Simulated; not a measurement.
# ZrSe2 monolayer (1T): modes against uniaxial strain along the armchair direction, normal to a, with the width clamped

Aim: how do the optical modes of ZrSe2 monolayer (1T) shift and split under this strain?

Program: an electronic-structure code. Level of theory: DFT PBE, scalar-relativistic, plane waves, PAW; PAW set soft_1. Results are calculated unless marked as measured.

### Step 1. Starting point

The cell holds 3 atoms: 1 Zr and 2 Se. Cell: a = 3.750 Å, b = 3.750 Å, c = 29.927 Å, α = 90.0°, β = 90.0°, γ = 120.0°. Vacuum lies along c. The height across the vacuum is the one that the program set for its solve, not the one typed.

Structure file:

```cif
data_structure
_symmetry_space_group_name_H-M 'P 1'
_symmetry_Int_Tables_number 1
_cell_length_a 3.7500
_cell_length_b 3.7500
_cell_length_c 29.9272
_cell_angle_alpha 90.000
_cell_angle_beta 90.000
_cell_angle_gamma 120.000
_cell_volume 364.47
loop_
_atom_site_label
_atom_site_type_symbol
_atom_site_fract_x
_atom_site_fract_y
_atom_site_fract_z
_atom_site_occupancy
Zr1 Zr 0.00000 0.00000 0.33414 1
Se2 Se 0.33333 0.66667 0.38533 1
Se3 Se 0.66667 0.33333 0.28296 1
```

### Step 2. A rough relaxation first

The start is far from rest, so a relaxation with loose tolerances brings it close first. The program lengthens the typed cell of 20.0 Å along the normal to 29.9 Å, as its cut-off of the electrostatics needs, and moves no atom.

input.yaml reads:

```yaml
crystal:
  lattice:
    - [3.75, 0.0, 0.0]
    - [-1.875, 3.2476, 0.0]
    - [0.0, 0.0, 20.0]
  atoms:
    - { symbol: Zr, position: [0.0, 0.0, 0.5] }
    - { symbol: Se, position: [0.333333, 0.666667, 0.57659] }
    - { symbol: Se, position: [0.666667, 0.333333, 0.42341] }
  periodic: [true, true, false]
kpoints:
  mp_grid: { grid: [6, 6, 1] }
hamiltonian:
  xc: pbe
  pseudopotentials: { kind: paw, paw: { folder: soft_1 } }
scf:
  occupations: { method: gaussian, width: 0.1 }
output:
  forces: true
  stress: true
  eigenvalues: true
relax:
  adjacent_minimum: "off"
  f_tol: 0.05
  max_steps: 80
  cell: { stress_2d_tol: 0.02 }
```

Command:

```console
dft run input.yaml --threads 4 --pin off --max-ram 16384MiB --backend cpu --events-out ev --progress --plain --runs-dir out
```

Numbers of over 12 decimals in the logs are rounded to 6 here.

Output:

```text
[...]
F+E_penalty+E_count = -15126.08820206 eV   max|allowed force component| = 7.928e-3 eV/Å   (the final SCF, on the basis selected at the relaxed cell)
  cell:  # Å, volume = 375.4328 Å³
    - [3.805991, 0.0, 0]
    - [-1.902996, 3.296085, 0]
    - [0, 0, 29.927200]
  atoms:
    - { symbol: Zr, position: [0, 0, 0.334144] }
    - { symbol: Se, position: [0.333333, 0.666667, 0.386884] }
    - { symbol: Se, position: [0.666667, 0.333333, 0.281404] }
[key lines of the parts left out:]
SCF converged after 9 iterations
Free energy (F): -15126.088202 eV
Fermi energy:    -5.381779 eV
P = ½ c Tr σ = 0.0028 N/m
```

It took 3.9 s on 4 threads of AMD EPYC 9R45, shared host; peak memory 0.81 GiB; 14 s of CPU time.

The steps of the relaxation:

```csv
step,energy less that of the first step (eV),largest force component (eV/Å),volume (Å³)
1,0.0000,0.7468,364.47
2,0.1161,1.2439,371.59
3,-0.0654,0.0876,374.70
4,-0.0662,0.0078,375.43
5*,-0.0663,0.0079,375.43
```

Relaxation steps marked * repeat the geometry before them on a plane-wave basis chosen anew for their cell, so energy and pressure can jump there. Relaxation step 2 was tried and not accepted.

Forces are held to the 12 operations that the run works with; a distortion that breaks them can't arise in this run.

| cell as run | before | after | change |
| --- | --- | --- | --- |
| a (Å) | 3.750 | 3.806 | +1.5 % |
| b (Å) | 3.750 | 3.806 | +1.5 % |

The atoms that moved most (Å, along periodic axes as changes of fractional coordinates times the final cell, across vacuum about the mean position):

| atom | dx | dy | dz | length |
| --- | --- | --- | --- | --- |
| Se2 | 0.000 | 0.000 | 0.047 | 0.047 |
| Se3 | 0.000 | 0.000 | -0.047 | 0.047 |

The relaxed structure:

```cif
data_structure
_symmetry_space_group_name_H-M 'P 1'
_symmetry_Int_Tables_number 1
_cell_length_a 3.8060
_cell_length_b 3.8060
_cell_length_c 29.9272
_cell_angle_alpha 90.000
_cell_angle_beta 90.000
_cell_angle_gamma 120.000
_cell_volume 375.43
loop_
_atom_site_label
_atom_site_type_symbol
_atom_site_fract_x
_atom_site_fract_y
_atom_site_fract_z
_atom_site_occupancy
Zr1 Zr 0.00000 0.00000 0.33414 1
Se2 Se 0.33333 0.66667 0.38688 1
Se3 Se 0.66667 0.33333 0.28140 1
```

Numbers from this step:

* gap on the k-mesh: 0.5140 eV
* area per atom: 4.182 Å²

The relaxation ends with a largest force component of 0.0079 eV/Å.

### Step 3. Bringing the structure to rest

Harmonic phonons are second derivatives at a point where the forces vanish, and they are wanted at zero stress, so atoms and cell are relaxed first.

input.yaml reads:

```yaml
crystal:
  lattice:
    - [3.8059910127, 0.0, 0.0]
    - [-1.9029955063, 3.2960849035, 0.0]
    - [0.0, 0.0, 29.9272]
  atoms:
    - { symbol: Zr, position: [0.0, 0.0, 0.3341441899] }
    - { symbol: Se, position: [0.3333333333, 0.6666666667, 0.386883974] }
    - { symbol: Se, position: [0.6666666667, 0.3333333333, 0.2814044058] }
  periodic: [true, true, false]
kpoints:
  mp_grid: { grid: [12, 12, 1] }
hamiltonian:
  xc: pbe
  pseudopotentials: { kind: paw, paw: { folder: soft_1 } }
scf:
  occupations: { method: gaussian, width: 0.02 }
output:
  forces: true
  stress: true
  eigenvalues: true
  write_density: true
  write_potential: true
  elf: true
  volumetric_format: npy
relax:
  adjacent_minimum: "off"
  f_tol: 0.005
  max_steps: 80
  cell: { stress_2d_tol: 0.02 }
```

Output:

```text
[...]
Crystal: 3 atoms, lattice volume = 375.433 Å³
Basis set: ecut = 420 eV, 7301 PW (Γ), exchange–correlation on 54×54×432 points (8 copies of the dense FFT grid, shifted against one another)
Bands: 27, of which v1, the nominal top of the filled ones, is band 22 counted from 1 (21 counted from 0)
Symmetry: 12 space group operations
[...]
k-points: 19 of 144
[...]
SCF iter   1: F=—  HF=-15126.609995 eV  |F-HF|=—  |Δ(HF+E_count)|=         —  Δρ=1.76e-2  dr2=1.82e0  ethr=3.10e-3  ⟨swp⟩=13.7  Hψ=3331  notcnv=0
[...]
SCF iter  10: F=-15126.106632 eV  HF=-15126.106632 eV  |F-HF|=4.00e-11  |Δ(HF+E_count)|=  5.86e-10  Δρ=8.20e-8  dr2=1.96e-11  ethr=1.00e-12  ⟨swp⟩=7.3  Hψ=3030  notcnv=0
SCF 1 converged in 10 iterations: F = -15126.106632 eV  dr2 = 1.96e-11
[...]
relax step   1: F+E_penalty+E_count = -15126.10663152 eV  Δ(F+E_penalty+E_count) = +0.000e0 eV  max|allowed force component| = 6.934e-3 eV/Å  Δτ_max = 0.0000 Å  P = -0.127 N/m  Ω = 375.433 Å³  fix = [c, alpha, beta]  reactions: c -0.000 N/m  (10 SCF iters, dr2 threshold 1.00e-7 eV, accepted)
Crystal: 3 atoms, lattice volume = 374.024 Å³
[...]
SCF iter   6: F=-15126.106793 eV  HF=-15126.106793 eV  |F-HF|=7.85e-9  |Δ(HF+E_count)|=   2.28e-8  Δρ=9.17e-7  dr2=1.11e-8  ethr=5.26e-11  ⟨swp⟩=15.4  Hψ=4357  notcnv=0
SCF 2 converged in 6 iterations: F = -15126.106793 eV  dr2 = 1.11e-8
relax step   2: F+E_penalty+E_count = -15126.10679314 eV  Δ(F+E_penalty+E_count) = -1.616e-4 eV  max|allowed force component| = 2.475e-2 eV/Å  Δτ_max = 0.0065 Å  P = -0.052 N/m  Ω = 374.024 Å³  energy of the carried Pulay correction = +1.415e-5 eV  fix = [c, alpha, beta]  reactions: c -0.000 N/m  (6 SCF iters, dr2 threshold 2.31e-8 eV, accepted)
Crystal: 3 atoms, lattice volume = 373.957 Å³
[...]
SCF iter   5: F=-15126.106854 eV  HF=-15126.106854 eV  |F-HF|=1.72e-8  |Δ(HF+E_count)|=  9.09e-12  Δρ=1.42e-6  dr2=5.54e-9  ethr=8.70e-11  ⟨swp⟩=15.9  Hψ=4532  notcnv=0
SCF 3 converged in 5 iterations: F = -15126.106854 eV  dr2 = 5.54e-9
relax step   3: F+E_penalty+E_count = -15126.10685422 eV  Δ(F+E_penalty+E_count) = -6.107e-5 eV  max|allowed force component| = 4.315e-3 eV/Å  Δτ_max = 0.0028 Å  P = +0.019 N/m  Ω = 373.957 Å³  energy of the carried Pulay correction = +1.483e-5 eV  fix = [c, alpha, beta]  reactions: c +0.000 N/m  (5 SCF iters, dr2 threshold 3.83e-8 eV, accepted)
[...]
SCF iter   1: F=—  HF=-15126.106780 eV  |F-HF|=—  |Δ(HF+E_count)|=         —  Δρ=1.86e-6  dr2=1.13e-8  ethr=8.02e-7  ⟨swp⟩=5.9  Hψ=4976  notcnv=0
eigensolver tolerance schedule: the retry pair's looser diagonalisation over-reported the residual by 31259.57 of it (diagonalisation noise at an unbounded share of the residual, at the tolerance the schedule requests for it); recorded, not acted on — ethr = c·dr2/N_el stays at c = 1.0e-1
[...]
SCF iter   2: F=—  HF=-15126.106839 eV  |F-HF|=—  |Δ(HF+E_count)|=   5.97e-5  Δρ=1.42e-6  dr2=7.68e-9  ethr=2.57e-11  ⟨swp⟩=6.4  Hψ=1941  notcnv=0
[...]
SCF iter   8: F=-15126.106839 eV  HF=-15126.106839 eV  |F-HF|=5.64e-11  |Δ(HF+E_count)|=  5.09e-11  Δρ=7.06e-9  dr2=1.16e-13  ethr=1.00e-12  ⟨swp⟩=10.5  Hψ=2920  notcnv=0
SCF 4 converged in 8 iterations: F = -15126.106839 eV  dr2 = 1.16e-13
relax step   4: F+E_penalty+E_count = -15126.10683939 eV  Δ(F+E_penalty+E_count) = +1.483e-5 eV  max|allowed force component| = 4.325e-3 eV/Å  Δτ_max = 0.0000 Å  P = +0.019 N/m  Ω = 373.957 Å³  fix = [c, alpha, beta]  reactions: c +0.000 N/m  stress off target by 1.88e-2 N/m on what of the cell is left free  SCF on the basis re-selected at this cell (its energy is not comparable with the rows above)  (8 SCF iters)
basis re-selected at this cell: Δ(F+E_penalty+E_count) = +1.483e-5 eV, ΔP = +0.000 N/m vs the last step (what re-selecting the basis moved, of the pressure what is left beyond the Pulay correction that the steps carried, after the strain that the cell walked since its last selection, with what the two solves' SCF thresholds leave and, on support functions, any second-order correction that the steps lacked; it is no m [...]
SCF converged after 8 iterations
Free energy (F): -15126.106839 eV
[...]
Internal energy: -15126.106839 eV  (E = F + TS)
E sigma→0 (E₀):  -15126.106839 eV
Fermi energy:    -5.371595 eV
[...]
--- Forces (eV/Å), atoms counted from 1 ---
  atom   1  Zr    -0.00000000     0.00000000     0.00000000
  atom   2  Se     0.00000000     0.00000000     0.00432531
  atom   3  Se    -0.00000000    -0.00000000    -0.00432531
  max |Σ_I F_I| component: 1.16e-18 eV/Å
--- 2D stress c σ (N/m, compression-positive) ---
        0.018844      -0.000000      -0.000000
       -0.000000       0.018844      -0.000000
       -0.000000      -0.000000       0.000000
  P = ½ c Tr σ = 0.0188 N/m
--- Band table (eV; the first three rows and the last of 19) ---
  k-point 0: bands = [... 18 lower, -8.1040, -6.7320, -5.6227, -5.6227, -4.4941, -4.4941, -3.9073, -1.1359, ... 1 higher]
  k-point 1: bands = [... 18 lower, -8.0703, -6.5473, -6.1952, -5.8737, -4.4210, -4.2197, -3.7478, -1.5802, ... 1 higher]
  k-point 2: bands = [... 18 lower, -7.9918, -7.1984, -6.3195, -6.2762, -4.5323, -3.7634, -3.4307, -2.0211, ... 1 higher]
  k-point 18: bands = [... 18 lower, -9.0136, -7.7092, -7.7092, -7.5708, -3.7642, -3.1897, -3.1897, -1.2322, ... 1 higher]
--- Relaxed structure (3 steps of the walk, 3 accepted, 1 SCFs on fresh bases) ---
[...]
cell:  # Å, volume = 373.9568 Å³
    - [3.798502, -2.881067709224799e-11, 0]
    - [-1.899251, 3.289599, 0]
    - [0, 0, 29.9272]
  atoms:
    - { symbol: Zr, position: [0, 0, 0.3341441899] }
    - { symbol: Se, position: [0.333333, 0.666667, 0.387006] }
    - { symbol: Se, position: [0.666667, 0.333333, 0.281282] }
```

Wall time 6.1 s (4 threads); peak memory 0.89 GiB; 23 s of CPU time.

Relaxation path:

```csv
step,energy less that of the first step (eV),largest force component (eV/Å),volume (Å³)
1,0.0000,0.0069,375.43
2,-0.0002,0.0247,374.02
3,-0.0002,0.0043,373.96
4*,-0.0002,0.0043,373.96
```

Relaxation steps marked * repeat the geometry before them on a plane-wave basis chosen anew for their cell, so energy and pressure can jump there.

The run keeps the 12 symmetry operations that it works with, so distortions that break them were not tested.

```csv
cell as run,before,after,change
a (Å),3.806,3.799,-0.2 %
b (Å),3.806,3.799,-0.2 %
```

The relaxed structure:

```xyz
3
Lattice="3.7985 0.0000 0.0000 -1.8993 3.2896 0.0000 0.0000 0.0000 29.9272" Properties=species:S:1:pos:R:3
Zr    0.0000    0.0000   10.0000
Se    0.0000    2.1931   11.5820
Se    1.8993    1.0965    8.4180
```

Numbers from this step:

| Item | Value |
| --- | --- |
| gap on the k-mesh | 0.5025 eV |
| area per atom | 4.165 Å² |

Electrostatic potential energy in the ac plane at fractional y = 0.333, with atoms of Se within 0.2 Å of it. With pseudopotentials it is smooth inside the atoms' cores, unlike the true potential.

Ten even steps from '_' (-11 eV) to '@' (0 eV), each cell a mean:
```
@@@@@@@@@@@@@@@@@@@@@@@@@@@@
@@@@@@@@@@@@@@@@@@@@@@@@@@@@
@@@@@@@@@@@@@@@@@@@@@@@@@@@@
@@@@@@@@@@@@@@@@@@@@@@@@@@@@
@@@@@@@@@@@@@@@@@@@@@@@@@@@@
@@@@@@@@@@@@@@@@@@@@@@@@@@@@
@@@@@@@@@@@@@@@@@@@@@@@@@@@@
@@@@@@@@@@@@@@@@@@@@@@@@@@@@
@@@@@@@@@@@@@@@@@@@@@@@@@@@@
@@@@@@@@@@@@@@@@@@@@@@@@@@@@
@@@@@@@@@@@@@@@@@@@@@@@@@@@@
@@@@@@@@@@@@@@@@@@@@@@@@@@@@
@@@@@@@@@@@@@@@@@@@@@@@@@@@@
@@@@@@@@@@@@@@@@@@@@@@@@@@@@
++==----++**%%%%@@@@@@%%%%##
::______..--++####%%####**==
--::::::----::....::::..::--
##%%%%%%##++..__--====____--
@@@@@@@@@@@@@@%%%%%%%%%%@@@@
@@@@@@@@@@@@@@@@@@@@@@@@@@@@
@@@@@@@@@@@@@@@@@@@@@@@@@@@@
@@@@@@@@@@@@@@@@@@@@@@@@@@@@
@@@@@@@@@@@@@@@@@@@@@@@@@@@@
@@@@@@@@@@@@@@@@@@@@@@@@@@@@
```
Columns run along a (3.8 Å; values clipped at the 3rd and 97th percentile), rows up along c (29.9 Å). Atoms in or near the plane, at fractional coordinates: Se at (0.67, 0.28).

Valence density in the ac plane at fractional y = 0.333, with atoms of Se within 0.2 Å of it. It is the smooth field of the valence electrons, not physical close to the nuclei.

Values in e/Å³, 24 rows by 14 columns, each cell a mean:
```
 0  0  0  0  0  0  0  0  0  0  0  0  0  0
 0  0  0  0  0  0  0  0  0  0  0  0  0  0
 0  0  0  0  0  0  0  0  0  0  0  0  0  0
 0  0  0  0  0  0  0  0  0  0  0  0  0  0
 0  0  0  0  0  0  0  0  0  0  0  0  0  0
 0  0  0  0  0  0  0  0  0  0  0  0  0  0
 0  0  0  0  0  0  0  0  0  0  0  0  0  0
 0  0  0  0  0  0  0  0  0  0  0  0  0  0
 0  0  0  0  0  0  0  0  0  0  0  0  0  0
 0  0  0  0  0  0  0  0  0  0  0  0  0  0
 0  0  0  0  0  0  0  0  0  0  0  0  0  0
 0  0  0  0  0  0  0  0  0  0  0  0  0  0
 0  0  0  0  0  0  0  0  0  0  0  0  0  0
 0  0  0  0  0  0  0  0  0  0  0  0  0  0
 0  0  0  0  0  0  0  0  0  0  0  0  0  0
 0  0  0  0  0  0  0  0  0  0  0  0  0  0
 0  0  0  0  0  0  0  1  2  4  3  1  1  0
 0  0  0  0  0  0  1  1  8 19 13  3  1  0
 0  0  0  0  0  0  0  0  0  0  0  0  0  0
 0  0  0  0  0  0  0  0  0  0  0  0  0  0
 0  0  0  0  0  0  0  0  0  0  0  0  0  0
 0  0  0  0  0  0  0  0  0  0  0  0  0  0
 0  0  0  0  0  0  0  0  0  0  0  0  0  0
 0  0  0  0  0  0  0  0  0  0  0  0  0  0
```
Columns run along a (3.8 Å), rows up along c (29.9 Å). Atoms in or near the plane, at fractional coordinates: Se at (0.67, 0.28).

ELF in the ac plane at fractional y = 0.333, with atoms of Se within 0.2 Å of it. It is the smooth field of the valence electrons, not physical close to the nuclei.

Ten even steps from '0' (0.00) to '9' (0.79), each cell a mean:
```
00000000000000
00000000000000
00000000000000
00000000000000
00000000000000
00000000000000
00000000000000
00000000000000
00000000000000
00000000000000
00000000000000
00000000000000
00000000000000
34554210000001
89999742000136
33443322222222
42113578777886
73125899766899
10001357788764
00000000000000
00000000000000
00000000000000
00000000000000
00000000000000
```
Columns run along a (3.8 Å), rows up along c (29.9 Å). Atoms in or near the plane, at fractional coordinates: Se at (0.67, 0.28).

### Step 4. Tight relaxation

Phonons need small forces and stress, so the relaxation is finished with tight tolerances on 12×12×1 k points.

input.yaml, the sections that differ from step 3:

```yaml
crystal:
  lattice:
    - [3.7985019332, 0.0, 0.0]
    - [-1.8992509666, 3.2895991705, 0.0]
    - [0.0, 0.0, 29.9272]
  atoms:
    - { symbol: Zr, position: [0.0, 0.0, 0.3341441899] }
    - { symbol: Se, position: [0.3333333333, 0.6666666667, 0.3870061968] }
    - { symbol: Se, position: [0.6666666667, 0.3333333333, 0.281282183] }
  periodic: [true, true, false]
scf:
  occupations: { method: fixed }
relax:
  adjacent_minimum: "off"
  f_tol: 0.001
  max_steps: 60
  cell: { stress_2d_tol: 0.002 }
# kpoints, hamiltonian, output: as in step 3
```

Output:

```text
[...]
Crystal: 3 atoms, lattice volume = 373.957 Å³
Basis set: ecut = 420 eV, 7301 PW (Γ), exchange–correlation on 54×54×432 points (8 copies of the dense FFT grid, shifted against one another)
Bands: 27, of which v1, the nominal top of the filled ones, is band 22 counted from 1 (21 counted from 0)
Symmetry: 12 space group operations
[...]
k-points: 19 of 144
[...]
--- Relaxed structure (3 steps of the walk, 2 accepted, 1 SCFs on fresh bases) ---
[...]
cell:  # Å, volume = 374.0336 Å³
    - [3.798892, 0.0, 0.0]
    - [-1.899446, 3.289937, 0.0]
    - [0.0, 0.0, 29.9272]
  atoms:
    - { symbol: Zr, position: [0, 0, 0.3341441899] }
    - { symbol: Se, position: [0.333333, 0.666667, 0.387015] }
    - { symbol: Se, position: [0.666667, 0.333333, 0.281273] }
[key lines of the parts left out:]
SCF converged after 10 iterations
Free energy (F): -15126.106842 eV
Fermi energy:    -5.623205 eV
P = ½ c Tr σ = 0.0012 N/m
```

Elapsed: 7 s, on 4 threads; peak memory 0.88 GiB; 26 s of CPU time.

Little changed from the start: no atom moved by 0.005 Å and no cell edge by 0.1 %.

This step gave:

- gap on the k-mesh: 0.5026 eV
- area per atom: 4.166 Å²

Valence density in the ac plane at fractional y = 0.333, with atoms of Se within 0.2 Å of it. It is the smooth field of the valence electrons, not physical close to the nuclei.

Ten steps, logarithmic in the rise over the least value, from '0' (0 e/Å³) to '9' (19 e/Å³), each cell a mean:
```
00000000000000
00000000000000
00000000000000
00000000000000
00000000000000
00000000000000
00000000000000
00000000000000
00000000000000
00000000000000
00000000000000
00000000000000
00000000000000
00000000000000
12221100000001
12221110000011
11111123566422
10001134899632
00000000000000
00000000000000
00000000000000
00000000000000
00000000000000
00000000000000
```
Columns run along a (3.8 Å), rows up along c (29.9 Å). Atoms in or near the plane, at fractional coordinates: Se at (0.67, 0.28).

Electrostatic potential energy in the ac plane at fractional y = 0.333, with atoms of Se within 0.2 Å of it. With pseudopotentials it is smooth inside the atoms' cores, unlike the true potential.

Ten even steps from '_' (-11 eV) to '@' (0 eV), each cell a mean:
```
@@@@@@@@@@@@@@@@@@@@@@@@@@@@
@@@@@@@@@@@@@@@@@@@@@@@@@@@@
@@@@@@@@@@@@@@@@@@@@@@@@@@@@
@@@@@@@@@@@@@@@@@@@@@@@@@@@@
@@@@@@@@@@@@@@@@@@@@@@@@@@@@
@@@@@@@@@@@@@@@@@@@@@@@@@@@@
@@@@@@@@@@@@@@@@@@@@@@@@@@@@
@@@@@@@@@@@@@@@@@@@@@@@@@@@@
@@@@@@@@@@@@@@@@@@@@@@@@@@@@
@@@@@@@@@@@@@@@@@@@@@@@@@@@@
@@@@@@@@@@@@@@@@@@@@@@@@@@@@
@@@@@@@@@@@@@@@@@@@@@@@@@@@@
@@@@@@@@@@@@@@@@@@@@@@@@@@@@
@@@@@@@@@@@@@@@@@@@@@@@@@@@@
++==----++**%%%%@@@@@@%%%%##
::______..--++####%%####**==
--::::::----::....::::..::--
##%%%%%%##++..__--====____--
@@@@@@@@@@@@@@%%%%%%%%%%@@@@
@@@@@@@@@@@@@@@@@@@@@@@@@@@@
@@@@@@@@@@@@@@@@@@@@@@@@@@@@
@@@@@@@@@@@@@@@@@@@@@@@@@@@@
@@@@@@@@@@@@@@@@@@@@@@@@@@@@
@@@@@@@@@@@@@@@@@@@@@@@@@@@@
```
Columns run along a (3.8 Å; values clipped at the 3rd and 97th percentile), rows up along c (29.9 Å). Atoms in or near the plane, at fractional coordinates: Se at (0.67, 0.28).

ELF in the ac plane at fractional y = 0.333, with atoms of Se within 0.2 Å of it. It is the smooth field of the valence electrons, not physical close to the nuclei.

Ten even steps from '0' (0.00) to '9' (0.79), each cell a mean:
```
00000000000000
00000000000000
00000000000000
00000000000000
00000000000000
00000000000000
00000000000000
00000000000000
00000000000000
00000000000000
00000000000000
00000000000000
00000000000000
34554210000001
89999742000136
33443322222222
42113578777886
73125899766899
10001357788764
00000000000000
00000000000000
00000000000000
00000000000000
00000000000000
```
Columns run along a (3.8 Å), rows up along c (29.9 Å). Atoms in or near the plane, at fractional coordinates: Se at (0.67, 0.28).

The largest force component left is 0.070 meV/Å, within the tolerances set.

(Continued in part 2 of 2.)

[Logs are printed without paths, hosts, clocks, repeated set-up lines and the standing remarks that a program may print on its own settings, such as how far it seeks lower states.]

[Hosts, paths, dates, database ids (printed as entryN), source tags and the programs' standing remarks are cut or masked in the printed files.]
